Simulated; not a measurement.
## Simulated STM of Fe monolayer on Ru(0001), started ferromagnetic

What would an STM show on Fe monolayer on Ru(0001), started ferromagnetic at several biases?

Program: an electronic-structure code. Level of theory: plane-wave DFT, PBE, built-in PAW, in the first sound run; inputs show where later runs differ. Results are calculated unless marked as measured.

In doubt: warnings of the run leave room for a lower electronic state, so energies may not be the lowest and differences between runs may mislead.

## Step 1: The structure

The cell holds 10 atoms: 8 Ru and 2 Fe. Cell: a = 5.400 Å, b = 2.700 Å, c = 25.431 Å, α = 90.0°, β = 90.0°, γ = 60.0°. Vacuum lies along c.

## Step 2: Relaxing the slab

The structure is relaxed first, because levels and dipoles at a surface follow the positions of the outer atoms.

input.yaml reads:

```yaml
crystal:
  lattice:
    - [5.4, 0.0, 0.0]
    - [1.35, 2.3382685902, 0.0]
    - [0.0, 0.0, 25.4305687671]
  atoms:
    - { symbol: Ru, position: [0.0, 0.0, 0.3342434091] }
    - { symbol: Ru, position: [0.5, 0.0, 0.3342434091] }
    - { symbol: Ru, position: [0.33333333, 0.66666667, 0.4183311863] }
    - { symbol: Ru, position: [0.83333333, 0.66666667, 0.4183311863] }
    - { symbol: Ru, position: [0.0, 0.0, 0.5024189635] }
    - { symbol: Ru, position: [0.5, 0.0, 0.5024189635] }
    - { symbol: Ru, position: [0.33333333, 0.66666667, 0.5865067406] }
    - { symbol: Ru, position: [0.83333333, 0.66666667, 0.5865067406] }
    - { symbol: Fe, position: [0.0, 0.0, 0.6657565909], spin: 3.0 }
    - { symbol: Fe, position: [0.5, 0.0, 0.6657565909], spin: 3.0 }
magnetization:
  spin_polarized: true
kpoints:
  mp_grid: { grid: [6, 12, 1] }
hamiltonian:
  xc: pbe
scf:
  occupations: { method: fermi_dirac, width: 0.1 }
  convergence: { dr2_threshold: 1.0e-08 }
efield:
  axis: 3
  dipole_correction: true
  ramp_position: 0.97
  ramp_width: 0.06
relax:
  f_tol: 0.015
  max_steps: 90
  constraints: [{ sites: [0, 1, 2, 3] }]
output:
  write_potential: true
  write_density: true
  volumetric_format: npy
```

Launch:

```bash
> dft run input.yaml --threads 4 --pin off --max-ram 6144MiB --backend cpu --events-out ev --progress --plain --runs-dir out
```

Numbers of over 12 decimals in the logs are rounded to 6 here.

The program printed:

```text
Engine: dft, aarch64-unknown-linux-gnu
Pseudopotentials: kind: paw
Pseudopotential: Ru, paw, valence charge 16, recommended cutoff 420 eV (normal), Ru.paw
Pseudopotential: Fe, paw, valence charge 16, recommended cutoff 420 eV (normal), Fe.paw
Functional definition: PBE
  parameter kappa = 0.804
  parameter beta = 0.066725
  exchange = pbe_x(kappa = kappa, mu = beta*pi^2/3)
  correlation = pbe_c(beta = beta)
Crystal: 10 atoms, lattice volume = 321.103 Å³
Basis set: ecut = 420 eV, 6283 PW (Γ), exchange–correlation on 80×40×360 points (8 copies of the dense FFT grid, shifted against one another)
Bands: 100, of which v1, the nominal top of the filled ones, is band 80 counted from 1 (79 counted from 0)
Symmetry: 4 space group operations
k-points: 25 of 72 (time reversal used)
Non-local potential: Ru, projectors of the file, l = 0: 3, l = 1: 2, l = 2: 2, l = 3: 1
Non-local potential: Fe, projectors of the file, l = 0: 3, l = 1: 2, l = 2: 3, l = 3: 1
PAW form: soft (Blöchl's): semilocal exchange-correlation on the pseudo side does not see the compensation charge
PAW one-centre angular grid: Ru, 590 points (default); XC on 64 Gauss nodes
PAW one-centre angular grid: Fe, 590 points (default); XC on 64 Gauss nodes
Initial density: superposition of atomic densities (neutral atoms: chi_scale 0, normalization atom)
Starting moments: Σ|m| = 6 μB on 2 of 10 sites
Initial wavefunctions: pseudopotential atomic-orbital guess
Functional: x = pbe(κ = 0.804, μ = 0.219515), c = pbe(β = 0.066725)
SCF iter   1: F=—  HF=-55990.494305 eV  |F-HF|=—  |Δ(HF+E_count)|=         —  Δρ=3.91e-2 (↑3.83e-2 ↓3.91e-2)  dr2=6.43e1  dr2_m=1.10e-1  M=5.243 μB ∫|m|=5.843 μB  β_m=1.00  ethr=3.10e-3  p=0.000 e·Å  D=2.48e-7 V/Å  ΔV_dip=-0.00 eV  dr2_dipole=2.25e1  V_vac-E_F(+/−)=6.15/6.15 eV  ⟨swp⟩=8.0  Hψ=21590  notcnv=0  defer=18
Mixer restart at iter 1: flushing history
efield: sawtooth ramp at fractional position 0.9700 (set: `efield.ramp_position`, or a place that a band, a saddle search or an elastic batch's reference lends), width 0.0600; the density the first Hamiltonian is built on has a dipole p = 0.000 e·Å; the dipole correction subtracts the counter field D = 2.48e-7 V/Å, which shifts the + side's vacuum level by -0.00 eV against the − side's; the planar-averaged density in the ramp window peaks in size at 1.5e-5 e/Å³
preconditioner: auto → LDOS  [metal: Δε(μ)=0.011 eV  Ē_g=5.364 eV  σ=0.100 eV  W_gap=0.03  n_scr=62 (ndim 8)  ℏωp=18.5 eV  f_vac=0.526  D(μ)=10.32/eV (n_scr^D=62)]
spin=Collinear: LDOS preconditioning applied to the charge; magnetization (m = ρ↑ − ρ↓) channel mixes plain (no charge-response kernel on spin).
SCF iter   2: F=—  HF=-55986.295716 eV  |F-HF|=—  |Δ(HF+E_count)|=    4.20e0  Δρ=1.80e-2 (↑1.79e-2 ↓1.80e-2)  dr2=2.04e1  dr2_m=6.14e-3  M=5.081 μB ∫|m|=5.973 μB  β_m=0.40  ethr=3.10e-3  p=0.004 e·Å  D=2.46e-3 V/Å  ΔV_dip=-0.06 eV  dr2_dipole=8.01e0  V_vac-E_F(+/−)=5.77/5.83 eV  ⟨swp⟩=2.2  Hψ=9533  notcnv=0  defer=53
density mixer auto → msr1: a metal under ldos (density of states about μ 2.32 of a free-electron gas's, 62 screened modes)
SCF iter   3: F=—  HF=-55985.957420 eV  |F-HF|=—  |Δ(HF+E_count)|=   3.38e-1  Δρ=6.08e-3 (↑6.08e-3 ↓5.40e-3)  dr2=3.27e-1  dr2_m=2.43e-2  M=5.027 μB ∫|m|=6.136 μB  β_m=0.45  ethr=3.10e-3  p=0.015 e·Å  D=8.26e-3 V/Å  ΔV_dip=-0.21 eV  dr2_dipole=1.89e-2  V_vac-E_F(+/−)=5.29/5.50 eV  ⟨swp⟩=2.7  Hψ=8119  notcnv=0  defer=53
SCF iter   4: F=—  HF=-55986.099888 eV  |F-HF|=—  |Δ(HF+E_count)|=   1.42e-1  Δρ=3.20e-3 (↑3.20e-3 ↓2.79e-3)  dr2=1.23e-1  dr2_m=1.09e-2  M=5.048 μB ∫|m|=6.113 μB  β_m=0.65  ethr=2.04e-4  p=0.018 e·Å  D=1.01e-2 V/Å  ΔV_dip=-0.26 eV  dr2_dipole=1.99e-2  V_vac-E_F(+/−)=5.06/5.31 eV  ⟨swp⟩=2.2  Hψ=8586  notcnv=0  defer=49
SCF iter   5: F=—  HF=-55986.172596 eV  |F-HF|=—  |Δ(HF+E_count)|=         —  Δρ=3.62e-3 (↑3.62e-3 ↓1.96e-3)  dr2=3.56e-2  dr2_m=1.85e-2  M=4.962 μB ∫|m|=5.994 μB  β_m=0.65  ethr=7.69e-5  p=0.031 e·Å  D=1.76e-2 V/Å  ΔV_dip=-0.45 eV  dr2_dipole=2.47e-4  V_vac-E_F(+/−)=4.75/5.19 eV  ⟨swp⟩=2.1  Hψ=8110  notcnv=0  defer=48
SCF iter   6: F=—  HF=-55986.170490 eV  |F-HF|=—  |Δ(HF+E_count)|=   2.11e-3  Δρ=1.13e-3 (↑8.51e-4 ↓1.13e-3)  dr2=6.04e-3  dr2_m=2.41e-3  M=4.985 μB ∫|m|=5.985 μB  β_m=0.80  ethr=2.23e-5  p=0.034 e·Å  D=1.93e-2 V/Å  ΔV_dip=-0.49 eV  dr2_dipole=1.93e-3  V_vac-E_F(+/−)=4.62/5.11 eV  ⟨swp⟩=2.7  Hψ=9232  notcnv=0  defer=48
SCF iter   7: F=—  HF=-55986.172671 eV  |F-HF|=—  |Δ(HF+E_count)|=   2.18e-3  Δρ=1.29e-3 (↑1.29e-3 ↓4.50e-4)  dr2=6.94e-3  dr2_m=1.27e-3  M=4.968 μB ∫|m|=5.962 μB  β_m=0.62  ethr=3.77e-6  p=0.036 e·Å  D=2.06e-2 V/Å  ΔV_dip=-0.52 eV  dr2_dipole=5.30e-4  V_vac-E_F(+/−)=4.56/5.08 eV  ⟨swp⟩=2.6  Hψ=10127  notcnv=0  defer=48
SCF iter   8: F=—  HF=-55986.170669 eV  |F-HF|=—  |Δ(HF+E_count)|=   2.00e-3  Δρ=1.23e-4 (↑7.31e-5 ↓1.23e-4)  dr2=2.33e-4  dr2_m=1.44e-5  M=4.980 μB ∫|m|=5.968 μB  β_m=0.66  ethr=3.77e-6  p=0.037 e·Å  D=2.11e-2 V/Å  ΔV_dip=-0.54 eV  dr2_dipole=5.99e-5  V_vac-E_F(+/−)=4.54/5.07 eV  ⟨swp⟩=2.0  Hψ=8509  notcnv=0  defer=48
SCF iter   9: F=—  HF=-55986.170659 eV  |F-HF|=—  |Δ(HF+E_count)|=   9.34e-6  Δρ=4.85e-5 (↑4.14e-5 ↓4.85e-5)  dr2=1.85e-5  dr2_m=2.44e-6  M=4.983 μB ∫|m|=5.971 μB  β_m=0.64  ethr=1.45e-7  p=0.038 e·Å  D=2.14e-2 V/Å  ΔV_dip=-0.55 eV  dr2_dipole=4.46e-6  V_vac-E_F(+/−)=4.52/5.07 eV  ⟨swp⟩=2.7  Hψ=8611  notcnv=0  defer=48
SCF iter  10: F=—  HF=-55986.170667 eV  |F-HF|=—  |Δ(HF+E_count)|=   7.58e-6  Δρ=2.96e-5 (↑2.96e-5 ↓2.21e-5)  dr2=1.44e-5  dr2_m=1.65e-6  M=4.984 μB ∫|m|=5.973 μB  β_m=0.79  ethr=1.16e-8  p=0.038 e·Å  D=2.16e-2 V/Å  ΔV_dip=-0.55 eV  dr2_dipole=9.65e-6  V_vac-E_F(+/−)=4.52/5.07 eV  ⟨swp⟩=2.6  Hψ=9259  notcnv=0  defer=48
SCF iter  11: F=—  HF=-55986.170669 eV  |F-HF|=—  |Δ(HF+E_count)|=   2.02e-6  Δρ=2.12e-5 (↑2.12e-5 ↓1.66e-5)  dr2=3.79e-6  dr2_m=7.13e-7  M=4.985 μB ∫|m|=5.974 μB  β_m=0.65  ethr=9.02e-9  p=0.038 e·Å  D=2.17e-2 V/Å  ΔV_dip=-0.55 eV  dr2_dipole=4.89e-7  V_vac-E_F(+/−)=4.52/5.07 eV  ⟨swp⟩=2.0  Hψ=7017  notcnv=0  defer=48
SCF iter  12: F=—  HF=-55986.170669 eV  |F-HF|=—  |Δ(HF+E_count)|=   4.45e-7  Δρ=7.47e-6 (↑7.47e-6 ↓5.95e-6)  dr2=4.99e-7  dr2_m=8.98e-8  M=4.985 μB ∫|m|=5.974 μB  β_m=0.58  ethr=2.37e-9  p=0.039 e·Å  D=2.17e-2 V/Å  ΔV_dip=-0.55 eV  dr2_dipole=3.46e-8  V_vac-E_F(+/−)=4.52/5.07 eV  ⟨swp⟩=2.8  Hψ=8249  notcnv=0  defer=48
[...]
SCF iter   7: F=—  HF=-55986.187171 eV  |F-HF|=—  |Δ(HF+E_count)|=   8.61e-8  Δρ=3.09e-6 (↑3.09e-6 ↓2.03e-6)  dr2=2.18e-8  dr2_m=1.47e-8  M=5.105 μB ∫|m|=6.105 μB  β_m=0.71  ethr=9.03e-10  p=0.039 e·Å  D=2.17e-2 V/Å  ΔV_dip=-0.55 eV  dr2_dipole=2.26e-12  V_vac-E_F(+/−)=4.52/5.07 eV  ⟨swp⟩=2.0  Hψ=7128  notcnv=0  defer=49
SCF iter   8: F=—  HF=-55986.187171 eV  |F-HF|=—  |Δ(HF+E_count)|=   4.27e-8  Δρ=2.10e-6 (↑2.10e-6 ↓1.44e-6)  dr2=5.34e-8  dr2_m=7.57e-9  M=5.105 μB ∫|m|=6.105 μB  β_m=0.71  ethr=1.36e-11  p=0.039 e·Å  D=2.17e-2 V/Å  ΔV_dip=-0.55 eV  dr2_dipole=2.86e-8  V_vac-E_F(+/−)=4.52/5.07 eV  ⟨swp⟩=3.1  Hψ=11262  notcnv=0  defer=49
SCF iter   9: F=—  HF=-55986.187171 eV  |F-HF|=—  |Δ(HF+E_count)|=   3.26e-8  Δρ=7.85e-7 (↑6.16e-7 ↓7.85e-7)  dr2=2.12e-8  dr2_m=1.19e-9  M=5.105 μB ∫|m|=6.105 μB  β_m=0.81  ethr=1.36e-11  p=0.039 e·Å  D=2.17e-2 V/Å  ΔV_dip=-0.55 eV  dr2_dipole=1.27e-8  V_vac-E_F(+/−)=4.52/5.07 eV  ⟨swp⟩=2.1  Hψ=6499  notcnv=0  defer=49
SCF iter  10: F=—  HF=-55986.187171 eV  |F-HF|=—  |Δ(HF+E_count)|=   1.19e-8  Δρ=4.70e-7 (↑3.38e-7 ↓4.70e-7)  dr2=3.16e-9  dr2_m=3.21e-10  M=5.105 μB ∫|m|=6.104 μB  β_m=0.76  ethr=1.32e-11  p=0.039 e·Å  D=2.17e-2 V/Å  ΔV_dip=-0.55 eV  dr2_dipole=1.05e-9  V_vac-E_F(+/−)=4.52/5.07 eV  ⟨swp⟩=2.1  Hψ=6550  notcnv=0  defer=49
SCF iter  11: F=—  HF=-55986.187171 eV  |F-HF|=—  |Δ(HF+E_count)|=  7.93e-10  Δρ=2.87e-7 (↑2.28e-7 ↓2.87e-7)  dr2=5.58e-10  dr2_m=1.39e-10  M=5.105 μB ∫|m|=6.104 μB  β_m=0.71  ethr=1.97e-12  p=0.039 e·Å  D=2.17e-2 V/Å  ΔV_dip=-0.55 eV  dr2_dipole=4.83e-11  V_vac-E_F(+/−)=4.52/5.07 eV  ⟨swp⟩=3.1  Hψ=10520  notcnv=0  defer=49
SCF iter  12: F=—  HF=-55986.187171 eV  |F-HF|=—  |Δ(HF+E_count)|=   2.30e-9  Δρ=1.11e-6 (↑2.09e-7 ↓1.11e-6)  dr2=3.90e-8  dr2_m=7.24e-10  M=5.105 μB ∫|m|=6.104 μB  β_m=0.65  ethr=1.00e-12  p=0.039 e·Å  D=2.17e-2 V/Å  ΔV_dip=-0.55 eV  dr2_dipole=1.71e-8  V_vac-E_F(+/−)=4.52/5.07 eV  ⟨swp⟩=2.5  Hψ=8429  notcnv=0  defer=49
SCF iter  13: F=-55986.187171 eV  HF=-55986.187171 eV  |F-HF|=2.67e-9  |Δ(HF+E_count)|=  5.53e-10  Δρ=3.19e-7 (↑5.49e-8 ↓3.19e-7)  dr2=2.02e-9  dr2_m=6.63e-11  M=5.105 μB ∫|m|=6.104 μB  ethr=1.00e-12  p=0.039 e·Å  D=2.17e-2 V/Å  ΔV_dip=-0.55 eV  dr2_dipole=8.05e-10  V_vac-E_F(+/−)=4.52/5.07 eV  ⟨swp⟩=6.4  Hψ=25996  notcnv=0
SCF 4 converged in 13 iterations: F = -55986.187171 eV  dr2 = 2.02e-9
relax step   4: F+E_penalty+E_count = -55986.18717135 eV  Δ(F+E_penalty+E_count) = -5.972e-4 eV  max|allowed force component| = 1.299e-3 eV/Å  Δτ_max = 0.0055 Å  (13 SCF iters, accepted)
NSCF: frozen V_eff on 25 k-points
the band table was solved once a step of the walk had ended and its energy, with any forces and stress, was formed, with the checks that follow a solve (22285 applications of the Hamiltonian). They found nothing against the state; the energy, forces and stress were not computed again (output.eigenvalues in the input reference)
WARN: The output density's exchange-correlation potential varies sharply where the density is thin. Do not read a vacuum level from v_tot or v_xc, or from such a field of the output density. On a cell that repeats whose density bears no net charge and no dipole along the vacuum's axis use v_es (v_loc + v_h of the components); under efield.dipole_correction with no amplitude use v_es + v_field, which holds any externa [...]
WARN: an SCF from antiferromagnetic starting moments (0.00, 0.00, 0.00, 0.00, 0.00, 0.00, 0.00, 0.00, -3.00, 3.00 Bohr magnetons, atom by atom) was not made, by what the run has read of turns of its moments that order reads lower: the deck asks for what bars it, or types moments that do (magnetization.spin_polarized, in the input reference, names some of the keys), or the run goes by scf.lower_state_search: light, the default, which as a rule tries one only behind a close that has lost an order of both signs, or on which an open d or half-filled 4f shell of a PAW file has lost a moment that was set nearer to Hund's than to what is left; [rest of the remark cut]
SCF converged after 13 iterations
Magnetization: 5.1050 μB (82.5525 up, 77.4475 down)
Absolute magnetization: 6.1067 μB (∫|ρ↑−ρ↓|, with the PAW one-centre terms)
Spin contamination: 0.9169 ħ² per cell (⟨S²⟩ above its minimum at these occupations)
Per-site moments (μB) at R_I (Å): [(0.022443, 1.091587), (0.022443, 1.091587), (0.034841, 1.091587), (0.034841, 1.091587), (-0.074349, 1.093801), (-0.074349, 1.093801), (-0.089207, 1.067364), (-0.089207, 1.067364), (2.648334, 1.067364), (2.648334, 1.067364)]
Free energy (F): -55986.187171 eV
Harris-Foulkes:  -55986.187171 eV  (|F-HF|=2.67e-9)
Internal energy: -55985.800501 eV  (E = F + TS)
E sigma→0 (E₀):  -55985.993836 eV
Entropy (-TS):   -0.386670 eV (-38.667 meV/atom)
Fermi energy:    6.532133 eV
Dipole field:    D = 0.021734 V/Å  (p = 0.038567 e·Å, saw-weighted, corrected)
Work function:   Φ+ = 4.5202 eV   Φ− = 5.0729 eV
Levels:          The Fermi level and band energies are counted from a zero that moves with the ramp; work functions are not
--- Per-component energies (eV) ---
  E_band       = -3390.330446
  E_kinetic    = 4801.773101
  E_local      = -282388.628282  (includes V_loc(G=0)·N_el)
  E_nonlocal   = 3192.758914
  E_hartree    = 137795.383432
  E_xc         = -1751.986064
  E_vxc        = -2206.154965  (∫ρ·V_xc dr)
  E_paw        = -30424.175384  (= ΣΔE_a)
  E_vpaw       = -2380.649475  (= ΣTr[D̂ρ^β])
  E_aug_tail   = 0.000230  (compensation charges beyond the density's cutoff)
  E_efield     = 0.000419  (sawtooth field / dipole correction)
  E_vefield    = -0.193561  (∫n·V_field dr)
  E_ewald      = 112789.073131
  E_smearing   = -0.386670  (= −TS)
  E_closure    = -0.000000  (closes the sum)
  Σ components = -55986.187171   (vs F -55986.187171, Δ=0.00e0)
--- Forces (eV/Å), atoms counted from 1 ---
  atom   1  Ru    -0.00000004     0.00000003     0.51387352
  atom   2  Ru    -0.00000004     0.00000003     0.51387352
  atom   3  Ru     0.00000008    -0.00000004    -0.51355038
  atom   4  Ru     0.00000008    -0.00000004    -0.51355038
  atom   5  Ru    -0.00000002     0.00000001     0.00012041
  atom   6  Ru    -0.00000002     0.00000001     0.00012041
  atom   7  Ru    -0.00000002     0.00000001     0.00084620
  atom   8  Ru    -0.00000002     0.00000001     0.00084620
  atom   9  Fe     0.00000000    -0.00000000    -0.00129874
  atom  10  Fe     0.00000000    -0.00000000    -0.00129874
  max |Σ_I F_I| component: 1.80e-5 eV/Å
--- Band table (eV; the first three rows and the last of 50) ---
  k-point 0 ↑: bands = [... 76 lower, 5.4959, 5.8079, 5.8185, 5.8185, 6.6211, 6.7143, 6.7438, 6.7642, ... 16 higher]
  k-point 1 ↑: bands = [... 76 lower, 5.4431, 5.6435, 5.6980, 5.7686, 6.2728, 6.3106, 6.4596, 6.6199, ... 16 higher]
  k-point 2 ↑: bands = [... 76 lower, 5.2956, 5.3255, 5.3391, 5.5125, 5.8350, 5.8858, 5.9273, 6.2405, ... 16 higher]
  k-point 24 ↓: bands = [... 76 lower, 6.6392, 6.6392, 6.8262, 6.8262, 7.4818, 7.4818, 7.7964, 7.7964, ... 16 higher]
--- Relaxed structure (4 steps of the walk, 4 accepted, 0 SCFs on fresh bases) ---
  F+E_penalty+E_count = -55986.18717135 eV   max|allowed force component| = 1.299e-3 eV/Å
  atoms:
    - { symbol: Ru, position: [0.0, 0.0, 0.334243] }
    - { symbol: Ru, position: [0.5, 0, 0.334243] }
    - { symbol: Ru, position: [0.333333, 0.66666667, 0.418331] }
    - { symbol: Ru, position: [0.83333333, 0.666667, 0.418331] }
    - { symbol: Ru, position: [-1.5082101562283327e-9, 1.5082101563647877e-9, 0.502680] }
    - { symbol: Ru, position: [0.500000, 1.5082101563647873e-9, 0.502680] }
    - { symbol: Ru, position: [0.333333, 0.666667, 0.587262] }
    - { symbol: Ru, position: [0.833333, 0.666667, 0.587262] }
    - { symbol: Fe, position: [-5.312696654455e-9, 5.312696655876203e-9, 0.668475] }
    - { symbol: Fe, position: [0.500000, 5.312696655876202e-9, 0.668475] }
```

Wall time 4.3 min (4 threads of Arm Neoverse V1, shared host); peak memory 1.7 GiB.

Relaxation path:

| step | energy less that of the first step (eV) | largest force component (eV/Å) |
| --- | --- | --- |
| 1 | 0.0000 | 0.2768 |
| 2 | -0.0121 | 0.1962 |
| 3 | -0.0159 | 0.0724 |
| 4 | -0.0165 | 0.0013 |

Forces are held to the 4 operations that the run works with; a distortion that breaks them can't arise in this run.

The atoms that moved most (Å):

| atom | dx | dy | dz | length |
| --- | --- | --- | --- | --- |
| Fe10 | 0.000 | 0.000 | 0.069 | 0.069 |
| Fe9 | 0.000 | 0.000 | 0.069 | 0.069 |
| Ru7 | 0.000 | 0.000 | 0.019 | 0.019 |
| Ru8 | 0.000 | 0.000 | 0.019 | 0.019 |
| Ru5 | 0.000 | 0.000 | 0.007 | 0.007 |
| Ru6 | 0.000 | 0.000 | 0.007 | 0.007 |

Numbers from this step:

* energy at zero smearing: -55985.9938 eV
* total moment: 5.105 μB
* work function, upper face: 4.520 eV
* work function, lower face: 5.073 eV
* dipole along the normal: 0.03857 e·Å
* step between the vacuum levels: -0.5527 eV

Site moment by atom:

| atom | site moment (μB) |
| --- | --- |
| Ru1 | 0.02 |
| Ru2 | 0.02 |
| Ru3 | 0.03 |
| Ru4 | 0.03 |
| Ru5 | -0.07 |
| Ru6 | -0.07 |
| Ru7 | -0.09 |
| Ru8 | -0.09 |
| Fe9 | 2.65 |
| Fe10 | 2.65 |

The relaxation took 4 steps and lowered the energy by 0.017 eV; the largest force on the free atoms ends at 0.0013 eV/Å.

The work function of the upper face is 4.52 eV.

(Part 1 of 3 ends here.)

[Logs are printed without paths, hosts, clocks, repeated set-up lines and the standing remarks that a program may print on its own settings, such as how far it seeks lower states.]

[Hosts, paths, dates, database ids (printed as entryN), source tags and the programs' standing remarks are cut or masked in the printed files.]
